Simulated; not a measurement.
# Straining Cs2HgSe2 (Pbam): density functionals against G0W0

Does the cheap functional get the change of gap under strain right for Cs2HgSe2 (Pbam)?

Method: a semilocal functional, HSE06 and G0W0, plane waves, PAW.

### 1. The starting structure

Symmetry: Pbam, No. 55, orthorhombic system. Conventional cell: a = 8.185 Å, b = 10.330 Å, c = 4.711 Å, α = 90.00°, β = 90.00°, γ = 90.00°. Cs has 6 Se at 3.66 to 3.72 Å and 1 Cs at 3.87 Å nearest. Nearest to Hg lie 2 Se at 2.41 Å. Se has 1 Hg at 2.41 Å and 6 Cs at 3.66 to 3.72 Å nearest. Farther neighbours and most contacts between anions are not listed.

The start is a cell from the Crystallography Open Database. Spin-orbit coupling is left out unless a step names it.

### 2. Unstrained: relaxing the ions

Gaps follow bond lengths, so the structure is brought to rest first.

This step: DFT, PBE, plane waves, PAW; PAW set soft_1.

Input file input.yaml:

```yaml
crystal:
  lattice:
    - [8.1849, 0.0, 0.0]
    - [0.0, 10.3302, 0.0]
    - [0.0, 0.0, 4.7112]
  atoms:
    - { symbol: Cs, position: [0.39222, 0.83311, 0.5] }
    - { symbol: Cs, position: [0.60778, 0.16689, 0.5] }
    - { symbol: Cs, position: [0.89222, 0.66689, 0.5] }
    - { symbol: Cs, position: [0.10778, 0.33311, 0.5] }
    - { symbol: Hg, position: [0.5, 0.5, 0.0] }
    - { symbol: Hg, position: [0.0, 0.0, 0.0] }
    - { symbol: Se, position: [0.23025, 0.59445, 0.0] }
    - { symbol: Se, position: [0.76975, 0.40555, 0.0] }
    - { symbol: Se, position: [0.73025, 0.90555, 0.0] }
    - { symbol: Se, position: [0.26975, 0.09445, 0.0] }
kpoints:
  mp_grid: { grid: [4, 2, 4] }
hamiltonian:
  xc: pbe
  pseudopotentials: { kind: paw, paw: { folder: soft_1 } }
scf:
  occupations: { method: fermi_dirac, width: 0.02 }
relax:
  f_tol: 0.01
```

Started as:

```bash
$ dft run input.yaml --threads 2 --pin off --max-ram 92160MiB --backend cuda --events-out ev --progress --plain --runs-dir out --devices 1 --max-vram 13GiB
```

Numbers of over 12 decimals in the logs are rounded to 6 here.

The program printed:

```text
GPUs: using 1 of 1 available (devices: 1).
Engine: dft, x86_64-unknown-linux-gnu
Pseudopotentials: kind: paw
Pseudopotential: Cs, paw, valence charge 9, recommended cutoff 420 eV (normal), soft_1/Cs.paw
Pseudopotential: Hg, paw, valence charge 20, recommended cutoff 420 eV (normal), soft_1/Hg.paw
Pseudopotential: Se, paw, valence charge 16, recommended cutoff 420 eV (normal), soft_1/Se.paw
Functional definition: PBE
  parameter kappa = 0.804
  parameter beta = 0.066725
  exchange = pbe_x(kappa = kappa, mu = beta*pi^2/3)
  correlation = pbe_c(beta = beta)
device memory: the entry about to start is reckoned to put 3.7 GiB on a device that reports 23.2 GiB free (of which the cap on the GPU budget leaves the run 13.0 GiB)
GPU FFT provider: cuFFT
GPU libraries: cuBLAS 13.8.2, cuFFT 12.4.0, cuSOLVER 12.3.4
Crystal: 10 atoms, lattice volume = 398.340 Å³
Basis set: ecut = 420 eV, 7743 PW (Γ), exchange–correlation on 120×144×64 points (8 copies of the dense FFT grid, shifted against one another)
Bands: 84, of which v1, the nominal top of the filled ones, is band 70 counted from 1 (69 counted from 0)
Symmetry: 8 space group operations
Space group: Pbam (ITA 55), of the structure as read, at distance tolerance 7.4e-5 Å
k-points: 18 of 32
Non-local potential: Cs, projectors of the file, l = 0: 3, l = 1: 2, l = 2: 2, l = 3: 2
Non-local potential: Hg, projectors of the file, l = 0: 3, l = 1: 2, l = 2: 2, l = 3: 1
Non-local potential: Se, projectors of the file, l = 0: 2, l = 1: 2, l = 2: 3, l = 3: 1
PAW form: soft (Blöchl's): semilocal exchange-correlation on the pseudo side does not see the compensation charge
PAW one-centre angular grid: Cs, 194 points (default); XC on 64 Gauss nodes
PAW one-centre angular grid: Hg, 590 points (default); XC on 64 Gauss nodes
PAW one-centre angular grid: Se, 590 points (default); XC on 64 Gauss nodes
Initial density: superposition of atomic densities (chi_scale 0.1, normalization cell, long waves kept (reshape's long-wave potential 0.00 eV rms))
Initial wavefunctions: pseudopotential atomic-orbital guess
GPU buffer pool allocated for 138240 grid points (all kernels)
GPU transforms: local potential and band sums: pruned to the plane-wave sphere, on 60×72×32
Functional: x = pbe(κ = 0.804, μ = 0.219515), c = pbe(β = 0.066725)
SCF iter   1: F=—  HF=-72205.745396 eV  |F-HF|=—  |Δ(HF+E_count)|=         —  Δρ=4.04e-2  dr2=1.63e1  ethr=3.10e-3  ⟨swp⟩=8.8  Hψ=6234  notcnv=0  defer=6
preconditioner: auto → Resta (q_TF=auto, 2.292 Å⁻¹)  ε∞=4.0  [insulator: Δε(μ)=1.864 eV  Ē_g=9.402 eV  σ=0.020 eV  W_gap=1.00  n_scr=76 (ndim 8)  ℏωp=16.2 eV  f_vac=0.021  D(μ)=0.00/eV (n_scr^D=0)  ε∞_Penn≈4.0]
[...]
SCF iter   8: F=—  HF=-72199.936079 eV  |F-HF|=—  |Δ(HF+E_count)|=   8.19e-5  Δρ=2.17e-5  dr2=3.42e-6  ethr=3.16e-8  ⟨swp⟩=2.0  Hψ=2033  notcnv=0  defer=163
SCF iter   9: F=-72199.936082 eV  HF=-72199.936082 eV  |F-HF|=2.02e-7  |Δ(HF+E_count)|=   3.61e-6  Δρ=8.26e-6  dr2=3.28e-7  ethr=1.79e-9  ⟨swp⟩=4.1  Hψ=4806  notcnv=0
SCF 1 converged in 9 iterations: F = -72199.936082 eV  dr2 = 3.28e-7
[...]
relax step   1: F+E_penalty+E_count = -72199.93608239 eV  Δ(F+E_penalty+E_count) = +0.000e0 eV  max|allowed force component| = 3.726e-1 eV/Å  Δτ_max = 0.0000 Å  (9 SCF iters, dr2 threshold 2.50e-6 eV, accepted)
[...]
relax step   2: F+E_penalty+E_count = -72199.96163788 eV  Δ(F+E_penalty+E_count) = -2.556e-2 eV  max|allowed force component| = 8.634e-2 eV/Å  Δτ_max = 0.0426 Å  (5 SCF iters, dr2 threshold 8.68e-6 eV, accepted)
[...]
relax step   4: F+E_penalty+E_count = -72199.96326951 eV  Δ(F+E_penalty+E_count) = -3.561e-8 eV  max|allowed force component| = 2.773e-3 eV/Å  Δτ_max = 0.0000 Å  (2 SCF iters, accepted)
SCF converged after 2 iterations
Free energy (F): -72199.963270 eV
Harris-Foulkes:  -72199.963269 eV  (|F-HF|=1.31e-8)
Internal energy: -72199.963270 eV  (E = F + TS)
E sigma→0 (E₀):  -72199.963270 eV
Fermi energy:    6.119687 eV
--- Per-component energies (eV) ---
  E_band       = -2930.778949
  E_kinetic    = 2173.216649
  E_local      = -22168.917523  (includes V_loc(G=0)·N_el)
  E_nonlocal   = -1161.840181
  E_hartree    = 10667.818610
  E_xc         = -1483.376547
  E_vxc        = -1416.262998  (∫ρ·V_xc dr)
  E_paw        = -48676.000712  (= ΣΔE_a)
  E_vpaw       = -1692.611026  (= ΣTr[D̂ρ^β])
  E_aug_tail   = -0.000546  (compensation charges beyond the density's cutoff)
  E_ewald      = -11550.863018
  E_smearing   = -0.000000  (= −TS)
  E_closure    = -0.000000  (closes the sum)
  Σ components = -72199.963270   (vs F -72199.963270, Δ=0.00e0)
--- Forces (eV/Å), atoms counted from 1 ---
  atom   1  Cs    -0.00277304     0.00182789     0.00000000
  atom   2  Cs     0.00277304    -0.00182789     0.00000000
  atom   3  Cs    -0.00277304    -0.00182789     0.00000000
  atom   4  Cs     0.00277304     0.00182789     0.00000000
  atom   5  Hg     0.00000000     0.00000000     0.00000000
  atom   6  Hg     0.00000000     0.00000000     0.00000000
  atom   7  Se     0.00092100    -0.00008687     0.00000000
  atom   8  Se    -0.00092100     0.00008687     0.00000000
  atom   9  Se     0.00092100     0.00008687     0.00000000
  atom  10  Se    -0.00092100    -0.00008687     0.00000000
  max |Σ_I F_I| component: 6.51e-19 eV/Å
--- Relaxed structure (4 steps of the walk, 4 accepted, 0 SCFs on fresh bases) ---
  F+E_penalty+E_count = -72199.96326951 eV   max|allowed force component| = 2.773e-3 eV/Å
  atoms:
    - { symbol: Cs, position: [0.390137, 0.832979, 0.5] }
    - { symbol: Cs, position: [0.609863, 0.167021, 0.5] }
    - { symbol: Cs, position: [0.890137, 0.667021, 0.5] }
    - { symbol: Cs, position: [0.109863, 0.332979, 0.5] }
    - { symbol: Hg, position: [0.5, 0.5, 0.0] }
    - { symbol: Hg, position: [-2.543303120590561e-19, 0, 0.0] }
    - { symbol: Se, position: [0.226376, 0.595646, 0.0] }
    - { symbol: Se, position: [0.773624, 0.404354, 0.0] }
    - { symbol: Se, position: [0.726376, 0.904354, 0.0] }
    - { symbol: Se, position: [0.273624, 0.095646, 0.0] }
```

Run time: 36 s. Hardware: 1 × NVIDIA H100 80GB HBM3 (shared by 6 runs) with 2 threads of AMD EPYC 7R13 (Zen 3), shared host; peak memory 1.1 GiB.

Relaxation path:

```
step  energy less that of the first step (eV)  largest force component (eV/Å)
   1                                   0.0000                          0.3726
   2                                  -0.0256                          0.0863
   3                                  -0.0272                          0.0028
   4                                  -0.0272                          0.0028
```

Forces are held to the 8 operations that the run works with; a distortion that breaks them can't arise in this run.

The atoms that moved most (Å):

| atom | dx | dy | dz | length |
| --- | --- | --- | --- | --- |
| Se8 | 0.032 | -0.012 | 0.000 | 0.034 |
| Se9 | -0.032 | -0.012 | 0.000 | 0.034 |
| Se10 | 0.032 | 0.012 | 0.000 | 0.034 |
| Se7 | -0.032 | 0.012 | 0.000 | 0.034 |
| Cs2 | 0.017 | 0.001 | 0.000 | 0.017 |
| Cs1 | -0.017 | -0.001 | 0.000 | 0.017 |
| Cs4 | 0.017 | -0.001 | 0.000 | 0.017 |
| Cs3 | -0.017 | 0.001 | 0.000 | 0.017 |

### 3. Unstrained: PBE

Input file input.yaml:

```yaml
crystal:
  lattice:
    - [8.1849, 0.0, 0.0]
    - [0.0, 10.3302, 0.0]
    - [0.0, 0.0, 4.7112]
  atoms:
    - { symbol: Cs, position: [0.3901365405, 0.8329788417, 0.5] }
    - { symbol: Cs, position: [0.6098634595, 0.1670211583, 0.5] }
    - { symbol: Cs, position: [0.8901365405, 0.6670211583, 0.5] }
    - { symbol: Cs, position: [0.1098634595, 0.3329788417, 0.5] }
    - { symbol: Hg, position: [0.5, 0.5, 0.0] }
    - { symbol: Hg, position: [0.0, 0.0, 0.0] }
    - { symbol: Se, position: [0.2263757857, 0.5956459031, 0.0] }
    - { symbol: Se, position: [0.7736242143, 0.4043540969, 0.0] }
    - { symbol: Se, position: [0.7263757857, 0.9043540969, 0.0] }
    - { symbol: Se, position: [0.2736242143, 0.0956459031, 0.0] }
kpoints:
  mp_grid: { grid: [4, 2, 6] }
  band_path:
    path:
      - [0.0, 0.0, 0.0]
      - [0.5, 0.0, 0.0]
      - [0.5, 0.5, 0.0]
      - [0.0, 0.5, 0.0]
      - [0.0, 0.0, 0.5]
      - [0.5, 0.0, 0.5]
      - [0.5, 0.5, 0.5]
      - [0.0, 0.5, 0.5]
      - [0.4, 0.0, 0.0]
    npoints: 1
hamiltonian:
  xc: pbe
  pseudopotentials: { kind: paw, paw: { folder: soft_1 } }
scf:
  occupations: { method: fermi_dirac, width: 0.02 }
  n_extra_bands: 7
output:
  eigenvalues: true
  forces: true
  stress: true
```

The program printed:

```text
[...]
GPUs: using 1 of 1 available (devices: 1).
[...]
GPU FFT provider: cuFFT
GPU libraries: cuBLAS 13.8.2, cuFFT 12.4.0, cuSOLVER 12.3.4
Crystal: 10 atoms, lattice volume = 398.340 Å³
Basis set: ecut = 420 eV, 7743 PW (Γ), exchange–correlation on 120×144×64 points (8 copies of the dense FFT grid, shifted against one another)
Bands: 77, of which v1, the nominal top of the filled ones, is band 70 counted from 1 (69 counted from 0)
Symmetry: 8 space group operations
[...]
k-points: 24 of 48
[...]
GPU buffer pool allocated for 138240 grid points (all kernels)
[...]
SCF iter   1: F=—  HF=-72205.735348 eV  |F-HF|=—  |Δ(HF+E_count)|=         —  Δρ=4.01e-2  dr2=1.61e1  ethr=3.10e-3  ⟨swp⟩=7.3  Hψ=7282  notcnv=0
[...]
SCF iter  10: F=-72199.964818 eV  HF=-72199.964818 eV  |F-HF|=1.54e-8  |Δ(HF+E_count)|=   3.50e-7  Δρ=1.85e-6  dr2=1.93e-8  ethr=7.14e-11  ⟨swp⟩=13.9  Hψ=9865  notcnv=0
SCF 1 converged in 10 iterations: F = -72199.964818 eV  dr2 = 1.93e-8
[...]
NSCF: frozen V_eff on 9 k-points
SCF converged after 10 iterations
Free energy (F): -72199.964818 eV
[...]
Internal energy: -72199.964818 eV  (E = F + TS)
E sigma→0 (E₀):  -72199.964818 eV
Fermi energy:    6.119647 eV
[...]
--- Forces (eV/Å), atoms counted from 1 ---
  atom   1  Cs    -0.00293160     0.00166473     0.00000000
  atom   2  Cs     0.00293160    -0.00166473     0.00000000
  atom   3  Cs    -0.00293160    -0.00166473     0.00000000
  atom   4  Cs     0.00293160     0.00166473     0.00000000
  atom   5  Hg     0.00000000     0.00000000     0.00000000
  atom   6  Hg    -0.00000000     0.00000000     0.00000000
  atom   7  Se     0.00096576    -0.00002921     0.00000000
  atom   8  Se    -0.00096576     0.00002921     0.00000000
  atom   9  Se     0.00096576     0.00002921     0.00000000
  atom  10  Se    -0.00096576    -0.00002921     0.00000000
  max |Σ_I F_I| component: 2.17e-19 eV/Å
--- Stress (GPa, compression-positive) ---
        1.317419       0.000000       0.000000
        0.000000       1.197281       0.000000
        0.000000       0.000000       1.280277
  P = ⅓ Tr σ = 1.2650 GPa (12.650 kbar)
--- Band table (eV; the first three rows and the last of 24) ---
  k-point 0: bands = [... 66 lower, 4.8587, 4.9552, 5.0867, 5.1240, 7.0526, 8.0140, 8.1152, 8.8395, ... 3 higher]
  k-point 1: bands = [... 66 lower, 4.7219, 4.8069, 4.9542, 4.9670, 7.2646, 7.9921, 8.0904, 8.9304, ... 3 higher]
  k-point 2: bands = [... 66 lower, 4.5846, 4.6938, 4.6980, 4.7227, 7.5873, 7.8974, 8.1362, 8.4229, ... 3 higher]
  k-point 23: bands = [... 66 lower, 4.4757, 4.4757, 5.0659, 5.0659, 7.5239, 7.5239, 8.1621, 8.1621, ... 3 higher]
```

Elapsed: 21 s, on 1 × NVIDIA H100 80GB HBM3 (shared by 6 runs) with 2 threads; peak memory 1.1 GiB.

The column dr2 measures how far the density is from self-consistency, as an energy; F and HF (Harris–Foulkes) agree once it is small.

This step gave:

| Quantity | Value |
| --- | --- |
| pressure | 1.265 GPa |
| gap | 1.899 eV |
| valence top at | k = (0.400, 0.000, 0.000) |
| conduction bottom at | Γ |
| least direct gap | 1.929 eV |

The gap is indirect, with the least direct gap 0.03 eV higher.

### 4. Unstrained: G0W0

G0W0 replaces the xc potential by the self-energy, built once from these orbitals. Only a window of levels is corrected, while the sums run over the empty bands that the input names. This step takes PAW set soft_1 files.

This step: G0W0 on PBE, plane waves, PAW; PAW set soft_1.

input.yaml, the sections that differ from step 3:

```yaml
kpoints:
  mp_grid: { grid: [2, 2, 4] }
scf:
  occupations: { method: fixed }
gw:
  n_empty_bands: 1043
  ecut_chi: 110.0
  qp_bands: [v3, c3]
  qp_kpoints: band_edges
  screening: { model: contour_deformation }
# crystal, hamiltonian: as in step 3
# output: removed
```

The program printed:

```text
GPUs: using 1 of 1 available (devices: 1).
[...]
GPU FFT provider: cuFFT
GPU libraries: cuBLAS 13.8.2, cuFFT 12.4.0, cuSOLVER 12.3.4
Crystal: 10 atoms, lattice volume = 398.340 Å³
Basis set: ecut = 420 eV, 7743 PW (Γ)
Bands: 84, of which v1, the nominal top of the filled ones, is band 70 counted from 1 (69 counted from 0)
Symmetry: 8 space group operations
[...]
k-points: 12 of 16
[...]
GPU buffer pool allocated for 138240 grid points (all kernels)
[...]
SCF iter   1: F=—  HF=-72205.733985 eV  |F-HF|=—  |Δ(HF+E_count)|=         —  Δρ=4.01e-2  dr2=1.60e1  ethr=3.10e-3  ⟨swp⟩=4.7  Hψ=3072  notcnv=0  defer=118
[...]
SCF iter  10: F=-72199.966220 eV  HF=-72199.966220 eV  |F-HF|=1.41e-8  |Δ(HF+E_count)|=   3.01e-7  Δρ=1.33e-6  dr2=1.50e-8  ethr=7.14e-11  ⟨swp⟩=14.1  Hψ=4814  notcnv=0
SCF 1 converged in 10 iterations: F = -72199.966220 eV  dr2 = 1.50e-8
[...]
G₀W₀ screening: q 1/12
[... further progress lines ...]
SCF converged after 10 iterations
Free energy (F): -72199.966220 eV
[...]
Internal energy: -72199.966220 eV  (E = F + TS)
E sigma→0 (E₀):  -72199.966220 eV
Fermi energy:    5.146612 eV
[...]
--- Band table (eV; the first three rows and the last of 12) ---
  k-point 0: bands = [... 66 lower, 4.8584, 4.9548, 5.0864, 5.1237, 7.0526, 8.0141, 8.1153, 8.8395, ... 10 higher]
  k-point 1: bands = [... 66 lower, 4.6529, 4.6708, 4.8264, 4.8348, 7.4337, 7.9197, 8.1264, 8.8275, ... 10 higher]
  k-point 2: bands = [... 66 lower, 4.5163, 4.5727, 4.6112, 4.8392, 7.8427, 7.9084, 7.9587, 8.1313, ... 10 higher]
  k-point 11: bands = [... 66 lower, 4.4755, 4.4755, 5.0656, 5.0656, 7.5240, 7.5240, 8.1622, 8.1622, ... 10 higher]
--- G₀W₀: contour deformation, 7 samples at zero and on the imaginary axis and 1 off it, 16 q-points, 1043 empty bands' worth ---
  eigenvalues of the whole cell's RPA ε∞ on this k-mesh (on a slab, of 1 + 4πα/V) = 3.3411, 3.6594, 4.6945; static W/v taken at q = 0 is 0.252696
  bands read: the sum over 1113 bands ends inside a degenerate multiplet in 9 slots, whose members it reads at an even weight; the widest, k=3: bands 1113 to 1114 (counted from 1) at 1/2 each
  gw.qp_kpoints: band_edges: 12 of 12 stored k-points solved, in 1 pass; an edge of the gap read off the rows below is read off those points alone
    ik  band        ε_KS         Σx   Σc(E_QP)       V_xc       Z   E_QP_lin       E_QP  E_QP is
     0    68      4.9548   -17.5079     2.0600   -14.4702  0.7473     3.9509     3.9772  root
     0    69      5.0864   -17.3636     2.0131   -14.3796  0.7486     4.0908     4.1155  root
     0    70      5.1237   -17.5229     2.0183   -14.5323  0.7491     4.1269     4.1514  root
     0    71      7.0526    -9.6533    -2.9639   -13.0829  0.7991     7.5210     7.5182  root
     0    72      8.0141    -5.1039    -3.1839    -8.5570  0.8071     8.2844     8.2832  root
     0    73      8.1153   -10.7787    -3.3069   -14.7297  0.7818     8.7671     8.7594  root
     1    68      4.6708   -17.0092     2.1184   -13.9067  0.7425     3.6568     3.6867  root
     1    69      4.8264   -17.1646     2.0718   -14.1016  0.7469     3.8069     3.8353  root
[...]
11    70      5.0656   -17.5220     2.0087   -14.5443  0.7492     4.0718     4.0966  root
    11    71      7.5240    -5.0266    -3.0579    -8.3257  0.8100     7.7661     7.7653  root
    11    72      7.5240    -5.0266    -3.0579    -8.3257  0.8100     7.7661     7.7653  root
    11    73      8.1622   -10.5287    -3.3681   -14.5665  0.7831     8.8405     8.8319  root
```

Wall time 4.7 min (1 × NVIDIA H100 80GB HBM3 (shared by 6 runs) with 2 threads); peak memory 5.2 GiB; 8.6 min of CPU time.

Numbers from this step:

```
bands summed                                 : 1113
RPA ε∞ on this mesh (eigenvalues)            : 3.341, 3.659, 4.695
plane waves in the screening matrix          : 1017
q-points in the mesh                         : 16
G0W0 gap on the mesh                         : 3.337 eV
k of the valence top                         : -0.5, 0, 0
k of the conduction bottom                   : 0, 0, 0
starting gap on the mesh                     : 1.906 eV
Z at the valence top                         : 0.7500
Z at the conduction bottom                   : 0.7991
least direct G0W0 gap on the computed points : 3.367 eV
```

The gap on the mesh goes from 1.91 eV to 3.34 eV, a correction of +1.43 eV. Between the two edge states, bare exchange in place of the xc potential would open the gap by 6.39 eV, and correlation takes back 4.96 eV.

(Continued in part 2 of 4.)

[Paths, hosts, dates, memory and timing lines, banners, echoed tables and standing remarks are left out of the program output.]

[Logs are printed without paths, hosts, clocks, repeated set-up lines and the standing remarks that a program may print on its own settings, such as how far it seeks lower states.]

[Runs of the session that timed out or met a known fault of the program may be left out.]

[Cells called generated may have been cut or substituted from an entry of the Crystallography Open Database or the Materials Project.]

[Hosts, paths, dates, database ids (printed as entryN), source tags and the programs' standing remarks are cut or masked in the printed files.]
